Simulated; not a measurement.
## Au(100) / 6.0 Å vacuum / Pd(100) under bias

Do two unlike metals across vacuum rectify? Test case: Au(100) / 6.0 Å vacuum / Pd(100).

Calculated with an electronic-structure code; plane-wave DFT, PBE, PAW files; density and current solved under bias between two reservoirs (Landauer), atoms on ideal sites; PAW set soft_1.

### 1. The starting structure

The cell holds 26 atoms: 12 Au and 14 Pd. Cell: a = 2.884 Å, b = 2.884 Å, c = 65.431 Å, α = 90.0°, β = 90.0°, γ = 90.0°. It derives from Au and Pd. Regions: left lead, 12 atoms (12 Au); right lead, 14 atoms (14 Pd). Vacuum lies along c.

### 2. Current against voltage

The density is solved on a 7×7 mesh with one point along the slab's normal, since vacuum closes the cell; the transmission takes a finer 14×14 mesh, because tunnelling weighs small parts of the zone. The current is taken at 300 K, and the energy step of 0.036 eV resolves that Fermi function; the density is filled with the wider smearing of 0.1 eV, which the coarser mesh needs. The outer part of each lead acts as a reservoir. Both signs of the bias are run because the two electrodes differ.

Contents of input.yaml:

```yaml
crystal:
  lattice:
    - [2.8837582304, 0.0, 0.0]
    - [0.0, 2.8837582304, 0.0]
    - [0.0, 0.0, 65.431415511]
  atoms:
    - { symbol: Au, position: [0.0, 0.0, 0.1069822492] }
    - { symbol: Au, position: [0.5, 0.5, 0.1381465605] }
    - { symbol: Au, position: [0.0, 0.0, 0.1693108717] }
    - { symbol: Au, position: [0.5, 0.5, 0.200475183] }
    - { symbol: Au, position: [0.0, 0.0, 0.2316394943] }
    - { symbol: Au, position: [0.5, 0.5, 0.2628038056] }
    - { symbol: Au, position: [0.0, 0.0, 0.2939681168] }
    - { symbol: Au, position: [0.5, 0.5, 0.3251324281] }
    - { symbol: Au, position: [0.0, 0.0, 0.3562967394] }
    - { symbol: Au, position: [0.5, 0.5, 0.3874610507] }
    - { symbol: Au, position: [0.0, 0.0, 0.4186253619] }
    - { symbol: Au, position: [0.5, 0.5, 0.4497896732] }
    - { symbol: Pd, position: [0.5, 0.5, 0.541488744] }
    - { symbol: Pd, position: [0.0, 0.0, 0.5685294368] }
    - { symbol: Pd, position: [0.5, 0.5, 0.5955701296] }
    - { symbol: Pd, position: [0.0, 0.0, 0.6226108225] }
    - { symbol: Pd, position: [0.5, 0.5, 0.6496515153] }
    - { symbol: Pd, position: [0.0, 0.0, 0.6766922081] }
    - { symbol: Pd, position: [0.5, 0.5, 0.703732901] }
    - { symbol: Pd, position: [0.0, 0.0, 0.7307735938] }
    - { symbol: Pd, position: [0.5, 0.5, 0.7578142866] }
    - { symbol: Pd, position: [0.0, 0.0, 0.7848549795] }
    - { symbol: Pd, position: [0.5, 0.5, 0.8118956723] }
    - { symbol: Pd, position: [0.0, 0.0, 0.8389363651] }
    - { symbol: Pd, position: [0.5, 0.5, 0.865977058] }
    - { symbol: Pd, position: [0.0, 0.0, 0.8930177508] }
kpoints:
  mp_grid: { grid: [7, 7, 1] }
hamiltonian:
  xc: pbe
  pseudopotentials: { kind: paw, paw: { folder: soft_1 } }
scf:
  occupations: { method: fermi_dirac, width: 0.1 }
  max_iter: 80
output:
  current_voltage:
    leads: [[5, 7], [18, 20]]
    bias: [0.5, -0.5, 1.0, -1.0]
    kmesh: [14, 14]
    de: 0.036
    electrode_ends: [11, 12]
  write_potential: true
  write_density: true
  volumetric_format: npy
  elf: true
```

The run is started by

```console
> dft run input.yaml --threads 4 --pin off --max-ram 15360MiB --backend cpu --events-out ev --progress --plain --runs-dir out
```

Numbers of over 12 decimals in the logs are rounded to 6 here.

Log:

```text
Engine: dft, aarch64-unknown-linux-gnu
Pseudopotentials: kind: paw
Pseudopotential: Au, paw, valence charge 19, recommended cutoff 420 eV (normal), soft_1/Au.paw
Pseudopotential: Pd, paw, valence charge 18, recommended cutoff 420 eV (normal), soft_1/Pd.paw
Functional definition: PBE
  parameter kappa = 0.804
  parameter beta = 0.066725
  exchange = pbe_x(kappa = kappa, mu = beta*pi^2/3)
  correlation = pbe_c(beta = beta)
Crystal: 26 atoms, lattice volume = 544.132 Å³
Basis set: ecut = 420 eV, 10567 PW (Γ)
Bands: 288, of which v1, the nominal top of the filled ones, is band 240 counted from 1 (239 counted from 0)
Symmetry: 8 space group operations
Space group: P4mm (ITA 99), of the structure as read, at distance tolerance 8.2e-5 Å
k-points: 10 of 49
Non-local potential: Au, projectors of the file, l = 0: 3, l = 1: 2, l = 2: 2, l = 3: 1
Non-local potential: Pd, projectors of the file, l = 0: 2, l = 1: 2, l = 2: 2, l = 3: 1
PAW form: soft (Blöchl's): semilocal exchange-correlation on the pseudo side does not see the compensation charge
PAW one-centre angular grid: Au, 590 points (default); XC on 64 Gauss nodes
PAW one-centre angular grid: Pd, 590 points (default); XC on 64 Gauss nodes
Initial wavefunctions: pseudopotential atomic-orbital guess
Functional: x = pbe(κ = 0.804, μ = 0.219515), c = pbe(β = 0.066725)
SCF iter   1: F=—  HF=-255451.902643 eV  |F-HF|=—  |Δ(HF+E_count)|=         —  Δρ=1.24e-1  dr2=2.05e3  ethr=3.10e-3  ⟨swp⟩=6.0  Hψ=10590  notcnv=0  defer=42
preconditioner: auto → LDOS  [metal: Δε(μ)=0.006 eV  Ē_g=8.524 eV  σ=0.100 eV  W_gap=0.01  n_scr=186 (ndim 8)  ℏωp=26.3 eV  f_vac=0.229  D(μ)=30.54/eV (n_scr^D=330)  β→1.0]
SCF iter   2: F=—  HF=-255457.008116 eV  |F-HF|=—  |Δ(HF+E_count)|=    5.11e0  Δρ=1.28e-1  dr2=2.03e2  ethr=3.10e-3  ⟨swp⟩=3.4  Hψ=6974  notcnv=0  defer=245
SCF iter   3: F=—  HF=-255432.839994 eV  |F-HF|=—  |Δ(HF+E_count)|=    2.42e1  Δρ=1.09e-2  dr2=9.51e0  ethr=3.10e-3  ⟨swp⟩=2.9  Hψ=6250  notcnv=0  defer=296
SCF iter   4: F=—  HF=-255432.747445 eV  |F-HF|=—  |Δ(HF+E_count)|=   9.25e-2  Δρ=4.11e-3  dr2=3.59e-1  ethr=1.98e-3  ⟨swp⟩=2.1  Hψ=3500  notcnv=0  defer=296
SCF iter   5: F=—  HF=-255432.727962 eV  |F-HF|=—  |Δ(HF+E_count)|=   1.95e-2  Δρ=1.76e-3  dr2=7.26e-2  ethr=7.47e-5  ⟨swp⟩=2.4  Hψ=4455  notcnv=0  defer=283
SCF iter   6: F=—  HF=-255432.728500 eV  |F-HF|=—  |Δ(HF+E_count)|=   5.38e-4  Δρ=6.97e-4  dr2=8.05e-3  ethr=1.51e-5  ⟨swp⟩=2.0  Hψ=3301  notcnv=0  defer=283
SCF iter   7: F=—  HF=-255432.728315 eV  |F-HF|=—  |Δ(HF+E_count)|=   1.85e-4  Δρ=4.03e-4  dr2=2.57e-3  ethr=1.68e-6  ⟨swp⟩=2.0  Hψ=3932  notcnv=0  defer=283
SCF iter   8: F=—  HF=-255432.728253 eV  |F-HF|=—  |Δ(HF+E_count)|=   6.17e-5  Δρ=2.01e-4  dr2=5.16e-4  ethr=5.35e-7  ⟨swp⟩=1.2  Hψ=2620  notcnv=0  defer=283
SCF iter   9: F=—  HF=-255432.728277 eV  |F-HF|=—  |Δ(HF+E_count)|=   2.41e-5  Δρ=6.48e-5  dr2=5.75e-5  ethr=1.07e-7  ⟨swp⟩=2.0  Hψ=3514  notcnv=0  defer=283
SCF iter  10: F=—  HF=-255432.727672 eV  |F-HF|=—  |Δ(HF+E_count)|=   6.05e-4  Δρ=3.53e-5  dr2=1.60e-5  ethr=1.20e-8  ⟨swp⟩=2.1  Hψ=3985  notcnv=0  defer=283
SCF iter  11: F=—  HF=-255432.727671 eV  |F-HF|=—  |Δ(HF+E_count)|=   9.54e-7  Δρ=1.51e-5  dr2=2.57e-6  ethr=3.34e-9  ⟨swp⟩=2.0  Hψ=3820  notcnv=0  defer=283
SCF iter  12: F=—  HF=-255432.727671 eV  |F-HF|=—  |Δ(HF+E_count)|=   1.13e-7  Δρ=7.20e-6  dr2=5.63e-7  ethr=5.36e-10  ⟨swp⟩=2.0  Hψ=3793  notcnv=0  defer=283
SCF iter  13: F=—  HF=-255432.727671 eV  |F-HF|=—  |Δ(HF+E_count)|=   1.80e-8  Δρ=2.68e-6  dr2=1.06e-7  ethr=1.17e-10  ⟨swp⟩=2.0  Hψ=3590  notcnv=0  defer=283
SCF iter  14: F=-255432.727671 eV  HF=-255432.727671 eV  |F-HF|=3.87e-8  |Δ(HF+E_count)|=   5.53e-9  Δρ=1.24e-6  dr2=3.98e-8  ethr=2.08e-11  ⟨swp⟩=13.0  Hψ=10525  notcnv=0
SCF 1 converged in 14 iterations: F = -255432.727671 eV  dr2 = 3.98e-8
  greatest PAW one-centre occupation: 1.000 electrons in one spin orbital (limit 2), on the Au atom at site 5 (counted from 0), in its partial waves of l = 0
bias +0 V, iteration  1: dr2 3.68e-1 eV, mean Fermi level 13.9315 eV
bias +0 V, iteration  2: dr2 7.67e-3 eV, mean Fermi level 13.9341 eV
bias +0 V, iteration  3: dr2 3.53e-3 eV, mean Fermi level 13.9364 eV
bias +0 V, iteration  4: dr2 3.81e-4 eV, mean Fermi level 13.9359 eV
bias +0 V, iteration  5: dr2 9.39e-5 eV, mean Fermi level 13.9362 eV
bias +0 V, iteration  6: dr2 1.64e-5 eV, mean Fermi level 13.9363 eV
bias +0 V, iteration  7: dr2 1.62e-6 eV, mean Fermi level 13.9363 eV
bias +0 V, iteration  8: dr2 3.02e-7 eV, mean Fermi level 13.9362 eV
bias +0 V, iteration  9: dr2 5.15e-8 eV, mean Fermi level 13.9362 eV
bias +0.5 V, iteration  1: dr2 1.19e2 eV, mean Fermi level 14.1296 eV
bias +0.5 V, iteration  2: dr2 1.89e1 eV, mean Fermi level 14.0108 eV
bias +0.5 V, iteration  3: dr2 6.28e-2 eV, mean Fermi level 13.9357 eV
bias +0.5 V, iteration  4: dr2 4.65e-3 eV, mean Fermi level 13.9384 eV
bias +0.5 V, iteration  5: dr2 4.29e-6 eV, mean Fermi level 13.9394 eV
bias +0.5 V, iteration  6: dr2 4.54e-6 eV, mean Fermi level 13.9395 eV
bias +0.5 V, iteration  7: dr2 3.72e-6 eV, mean Fermi level 13.9395 eV
bias +0.5 V, iteration  8: dr2 8.88e-8 eV, mean Fermi level 13.9395 eV
bias -0.5 V, iteration  1: dr2 7.92e-4 eV, mean Fermi level 13.9331 eV
bias -0.5 V, iteration  2: dr2 1.19e-4 eV, mean Fermi level 13.9333 eV
bias -0.5 V, iteration  3: dr2 9.24e-6 eV, mean Fermi level 13.9333 eV
bias -0.5 V, iteration  4: dr2 8.27e-7 eV, mean Fermi level 13.9334 eV
bias -0.5 V, iteration  5: dr2 5.14e-7 eV, mean Fermi level 13.9334 eV
bias -0.5 V, iteration  6: dr2 1.34e-7 eV, mean Fermi level 13.9334 eV
bias -0.5 V, iteration  7: dr2 2.27e-8 eV, mean Fermi level 13.9334 eV
bias +1 V, iteration  1: dr2 2.76e-3 eV, mean Fermi level 13.9422 eV
bias +1 V, iteration  2: dr2 3.63e-4 eV, mean Fermi level 13.9417 eV
bias +1 V, iteration  3: dr2 6.00e-5 eV, mean Fermi level 13.9429 eV
bias +1 V, iteration  4: dr2 5.90e-6 eV, mean Fermi level 13.9425 eV
bias +1 V, iteration  5: dr2 1.82e-6 eV, mean Fermi level 13.9426 eV
bias +1 V, iteration  6: dr2 2.03e-7 eV, mean Fermi level 13.9426 eV
bias +1 V, iteration  7: dr2 8.12e-9 eV, mean Fermi level 13.9425 eV
bias -1 V, iteration  1: dr2 5.97e-3 eV, mean Fermi level 13.9304 eV
bias -1 V, iteration  2: dr2 1.35e-3 eV, mean Fermi level 13.9297 eV
bias -1 V, iteration  3: dr2 2.16e-5 eV, mean Fermi level 13.9293 eV
bias -1 V, iteration  4: dr2 4.56e-6 eV, mean Fermi level 13.9293 eV
bias -1 V, iteration  5: dr2 1.21e-6 eV, mean Fermi level 13.9294 eV
bias -1 V, iteration  6: dr2 3.02e-7 eV, mean Fermi level 13.9294 eV
bias -1 V, iteration  7: dr2 7.97e-8 eV, mean Fermi level 13.9293 eV
transmission: 135 of 1296 steps passed
transmission: 263 of 1296 steps passed
[...]
transmission: 1296 of 1296 steps passed
WARN: The output density's exchange-correlation potential varies sharply where the density is thin. Do not read a vacuum level from v_tot or v_xc, or from such a field of the output density. On a cell that repeats whose density bears no net charge and no dipole along the vacuum's axis use v_es (v_loc + v_h of the components); under efield.dipole_correction with no amplitude use v_es + v_field, which holds any externa [...]
SCF converged after 14 iterations
Free energy (F): -255432.727671 eV
Harris-Foulkes:  -255432.727671 eV  (|F-HF|=3.87e-8)
Internal energy: -255431.931061 eV  (E = F + TS)
E sigma→0 (E₀):  -255432.329366 eV
Entropy (-TS):   -0.796610 eV (-30.639 meV/atom)
Fermi energy:    13.924255 eV
--- Per-component energies (eV) ---
  E_band       = -7359.662420
  E_kinetic    = 13224.937213
  E_local      = -796789.748851  (includes V_loc(G=0)·N_el)
  E_nonlocal   = 6369.050337
  E_hartree    = 393078.963738
  E_xc         = -4522.872207
  E_vxc        = -5589.987627  (∫ρ·V_xc dr)
  E_paw        = -170134.588445  (= ΣΔE_a)
  E_vpaw       = -10731.872442  (= ΣTr[D̂ρ^β])
  E_aug_tail   = 0.023578  (compensation charges beyond the density's cutoff)
  E_ewald      = 303342.303576
  E_smearing   = -0.796610  (= −TS)
  E_closure    = 0.000000  (closes the sum)
  Σ components = -255432.727671   (vs F -255432.727671, Δ=0.00e0)
--- Band table (eV; the first three rows and the last of 10) ---
  k-point 0: bands = [... 236 lower, 13.1360, 13.1360, 13.2807, 13.4745, 13.4972, 13.4972, 13.6455, 13.7113, ... 44 higher]
  k-point 1: bands = [... 236 lower, 13.0721, 13.2332, 13.2757, 13.3156, 13.3207, 13.3984, 13.5184, 13.6025, ... 44 higher]
  k-point 2: bands = [... 236 lower, 13.3079, 13.3617, 13.3708, 13.4621, 13.6425, 13.6958, 13.8555, 13.9003, ... 44 higher]
  k-point 9: bands = [... 236 lower, 15.2386, 15.6828, 15.9550, 16.0650, 16.3481, 16.6123, 16.6371, 17.1370, ... 44 higher]
--- Current–voltage curve ---
  leads      : [5, 7] from 7.00 to 29.43 and [18, 20] from 35.43 to 58.43 Å, reservoirs outside 21.27 and 43.79
  electrodes : end at 29.43 and 35.43 Å
  density    : 323 bands, filled at a thermal energy of 1.000e-1 eV; current at 300 K
  bias (V)   current (A)   every other point   every other energy   edges, levels   drop (V)   electrons moved   misfit (meV)   iterations
        +0      0.0000e0            0.0000e0             0.0000e0        0.0000e0     +0.000            0.00e0          190.7   9
      +0.5     2.0684e-7           2.0421e-7            2.0710e-7      1.2841e-10     +0.498           7.07e-3          188.3   8
      -0.5    -2.5489e-7          -2.5862e-7           -2.5511e-7       1.8381e-9     -0.496          -7.05e-3          192.4   7
        +1     4.1574e-7           4.1268e-7            4.1593e-7      1.0548e-10     +0.995           1.41e-2          186.0   7
        -1    -6.2787e-7          -6.1397e-7           -6.2746e-7       1.2114e-9     -0.991          -1.39e-2          195.2   7
  At 0 V the conductance is 4.4532e-7 S, 5.3550e12 S/m².
```

Elapsed: 15 min, on 4 threads of Arm Neoverse V2, shared host; peak memory 4.4 GiB; 54 min of CPU time.

Reading the cycles: dr2 is the Hartree energy of the density residual (eV), the measure of convergence; HF is the Harris–Foulkes estimate of the energy, which meets the free energy F at convergence.

This step gave:

```yaml
free_energy: -255432.7277 eV
energy_at_zero_smearing: -255432.3294 eV
fermi_energy: 13.92 eV
conductance_at_0_v: 5.35e12 S/m²
conductance_at_0_v_per_cell: 0.005748 G₀
current_at_0p5_v: 2.07e-7 A
voltage_drop_at_0p5_v: 0.4977 V
current_at_minus_0p5_v: -2.55e-7 A
voltage_drop_at_minus_0p5_v: -0.4963 V
current_at_1_v: 4.16e-7 A
voltage_drop_at_1_v: 0.9954 V
current_at_minus_1_v: -6.28e-7 A
voltage_drop_at_minus_1_v: -0.9913 V
cell_area: 8.316 Å²
i_v_at_the_lowest_positive_bias_per_cell: 0.005339 G₀
```

Cell area 8.316 Å². Table of current through one cell, I by bias:

```tsv
bias (V)	current through one cell, I (μA)
-1.000	-0.628
-0.500	-0.255
0.000	0
0.500	0.207
1.000	0.416
```

Curves for up to five of the biases; the window between the two Fermi levels is ±V/2. The transmission per spin, zone mean by energy, zero at the mean Fermi level; read off at these points:

```tsv
energy (eV)	0 V	0.5 V	-0.5 V	1 V	-1 V
-0.792	-	-	-	0.00400	0.00139
-0.720	-	-	-	0.00407	0.00239
-0.648	-	-	-	0.00419	0.00668
-0.612	-	-	-	0.00441	0.00851
-0.540	-	0.00442	0.00572	0.00410	0.00898
-0.468	-	0.00449	0.00633	0.00422	0.00878
-0.396	-	0.00471	0.00637	0.00395	0.0100
-0.360	-	0.00495	0.00622	0.00431	0.00975
-0.288	0.00523	0.00470	0.00603	0.00437	0.00664
-0.216	0.00533	0.00486	0.00700	0.00453	0.00722
-0.144	0.00566	0.00455	0.00603	0.00471	0.00759
-0.108	0.00583	0.00500	0.00611	0.00481	0.00742
-0.036	0.00562	0.00515	0.00637	0.00502	0.00738
0.000	0.00574	0.00526	0.00621	0.00514	0.00717
0.036	0.00585	0.00538	0.00648	0.00526	0.00814
0.072	0.00611	0.00550	0.00667	0.00541	0.00764
0.108	0.00542	0.00563	0.00693	0.00565	0.00735
0.144	0.00604	0.00577	0.00706	0.00567	0.00750
0.216	0.00626	0.00607	0.00692	0.00601	0.00785
0.288	0.00659	0.00639	0.00723	0.00635	0.00806
0.360	-	0.00686	0.00608	0.00671	0.00863
0.396	-	0.00695	0.00752	0.00693	0.00857
0.468	-	0.00737	0.00788	0.00734	0.00841
0.540	-	0.00786	0.00830	0.00778	0.00882
0.612	-	-	-	0.00829	0.00937
0.648	-	-	-	0.00855	0.00923
0.720	-	-	-	0.00907	0.00976
0.792	-	-	-	0.00970	0.0104
```

Open channels of the leads at 0 V, zone mean against energy, zero at the Fermi level:

```tsv
energy (eV)	channels left	channels right
-0.288	0.883	2.51
-0.252	0.862	2.43
-0.216	0.862	2.52
-0.180	0.883	2.44
-0.144	0.903	2.34
-0.108	0.903	2.03
-0.072	0.903	1.87
-0.036	0.903	1.80
0.000	0.944	1.76
0.036	0.944	1.72
0.072	0.944	1.70
0.108	0.944	1.43
0.144	0.944	1.43
0.180	0.944	1.35
0.216	0.944	1.31
0.252	0.903	1.21
0.288	0.985	1.07
```

Hartree potential energy less that at 0 V, planar mean against z:

```tsv
z (Å)	0.5 V (eV)	-0.5 V (eV)	1 V (eV)	-1 V (eV)
0.0	0.00135	-0.00667	0.00239	-0.00899
2.5	0.114	-0.122	0.229	-0.238
5.0	0.224	-0.229	0.448	-0.454
7.5	0.252	-0.251	0.504	-0.503
10.0	0.253	-0.251	0.506	-0.505
12.5	0.253	-0.253	0.507	-0.509
15.0	0.253	-0.253	0.506	-0.507
17.5	0.252	-0.250	0.503	-0.501
20.0	0.251	-0.249	0.502	-0.500
22.5	0.252	-0.250	0.503	-0.500
25.0	0.252	-0.251	0.503	-0.502
27.5	0.249	-0.249	0.499	-0.497
30.0	0.248	-0.247	0.496	-0.492
32.5	-0.0114	0.0170	-0.0188	0.0407
35.0	-0.249	0.249	-0.498	0.496
37.5	-0.246	0.247	-0.493	0.491
40.0	-0.246	0.247	-0.493	0.491
42.5	-0.246	0.247	-0.493	0.492
45.0	-0.246	0.246	-0.493	0.489
47.5	-0.246	0.247	-0.493	0.492
50.0	-0.247	0.247	-0.493	0.493
52.5	-0.246	0.247	-0.493	0.493
55.0	-0.247	0.247	-0.494	0.493
57.5	-0.245	0.247	-0.492	0.492
60.0	-0.235	0.235	-0.468	0.469
62.5	-0.131	0.129	-0.262	0.259
65.0	-0.0181	0.0133	-0.0366	0.0305
```

ELF in the ca plane at fractional y = 0.000, with atoms of Au and Pd within 0.2 Å of it. It is the smooth field of the valence electrons, not physical close to the nuclei.

Ten even steps from '0' (0.00) to '9' (0.78), each cell a mean:
```
32112357876321111000000000011122254345322235
22222245664322221100000000011122234554222223
22222223443222222110000000011222223332222222
22222222222222222210000000011222222222222222
22222223332222222110000000011222222222222222
22222234554222222110000000011222224543222223
32112346765322111100000000011122245445322224
32112357986421111000000000001122254235421235
```
Columns run along c (16.0 Å, from fractional 0.37 to 0.62 of the cell), rows up along a (2.9 Å). Atoms in or near the plane, at fractional coordinates: Au at (0.42, 0.00), Pd at (0.57, 0.00).

Valence density in the ca plane at fractional y = 0.000, with atoms of Au and Pd within 0.2 Å of it. It is the smooth field of the valence electrons, not physical close to the nuclei.

Ten steps, logarithmic in the rise over the least value, from '0' (0 e/Å³) to '9' (15 e/Å³), each cell a mean:
```
31111258987311100000000000000011258997311136
21111246775211110000000000000111236764211124
11111123432211111000000000000111123332211112
11222112221112211000000000001111112221112111
11221122322112211000000000001111122222111112
21111235653211111000000000000111124553211123
21111257886311110000000000000011247886311125
31111268997311000000000000000011258997311136
```
Columns run along c (16.0 Å, from fractional 0.37 to 0.62 of the cell), rows up along a (2.9 Å). Atoms in or near the plane, at fractional coordinates: Au at (0.42, 0.00), Pd at (0.57, 0.00).

Electrostatic potential energy in the ca plane at fractional y = 0.000, with atoms of Au and Pd within 0.2 Å of it. With pseudopotentials it is smooth inside the atoms' cores, unlike the true potential.

Ten even steps from '0' (-35 eV) to '9' (19 eV), each cell a mean:
```
89999840002799999999999999999999850002799983
89999863125899999999999999999999973125899986
99999987678999999999999999999999998778999998
99999999889999999999999999999999999999999999
99999998888999999999999999999999998889999999
99999975347899999999999999999999986457999998
89999851003799999999999999999999961003899985
79999830001799999999999999999999840001799983
```
Columns run along c (16.0 Å, from fractional 0.37 to 0.62 of the cell; values clipped at the 3rd and 97th percentile), rows up along a (2.9 Å). Atoms in or near the plane, at fractional coordinates: Au at (0.42, 0.00), Pd at (0.57, 0.00).

The biased cycles converged, and the potential of a lead differs from one period to the next by at most 195 meV, more than the few hundredths of an eV wanted.

By hand: at 1 V the transmission averages 0.00535 per spin between −V/2 and V/2, so I ≈ G0 T V = 7.748×10⁻⁵ S × 0.00535 × 1 V = 4.1e-7 A, against 4.2e-7 A from the program's sum.

### 3. Differences of the sweep

This step: plane-wave DFT, PBE, PAW files; density and current solved under bias between two reservoirs (Landauer), differences of the sweep; PAW set soft_1.

dI/dV by differences against bias:

```tsv
bias (V)	dI/dV by differences (G0 a cell)
-0.750	0.00963
-0.250	0.00658
0.250	0.00534
0.750	0.00539
```

Rectification, by row:

```tsv
|V| (V)	I(+V) / |I(-V)|
0.5	0.8115
1	0.6621
```

### 4. Outcome

| Quantity | Value |
| --- | --- |
| conductance at 0 V | 5.4e12 S/m² |
| current density at -1 V | -7.55e12 A/m² |
| current density at -0.5 V | -3.07e12 A/m² |
| current density at 0.5 V | 2.49e12 A/m² |
| current density at 1 V | 5.00e12 A/m² |
| voltage drop at 1 V | 0.995 V |

What this shows: The junction passes 5.0e12 A/m² at 1 V and has a conductance of 5.4e12 S/m² at 0 V. With 0.0057 G0 per surface cell the junction is in the tunnelling regime. 99.5 % of the bias falls between the cuts in the two leads at 1 V, the rest at the reservoirs. From 0.5 to 1 V in size, I/V changes by a factor of 1.0 on the positive branch (near linear) and 1.2 on the negative one (superlinear). At ±1 V the current is 1.5 times larger when the upper lead has the higher Fermi level, and the half mesh gives the same sense (1.5). The leads' potential fails to repeat by up to 195 meV, more than the few hundredths of an eV wanted. On every other k-point the current differs by up to 2.2 % (at -1 V), a sign, though no proof, that the mesh serves. Spin-orbit coupling is left out, which matters for Au. Pd(100) is stretched by 4.8 % in plane to fit Au(100), at its own atomic volume.

[Logs are printed without paths, hosts, clocks, repeated set-up lines and the standing remarks that a program may print on its own settings, such as how far it seeks lower states.]

[Hosts, paths, dates, database ids (printed as entryN), source tags and the programs' standing remarks are cut or masked in the printed files.]
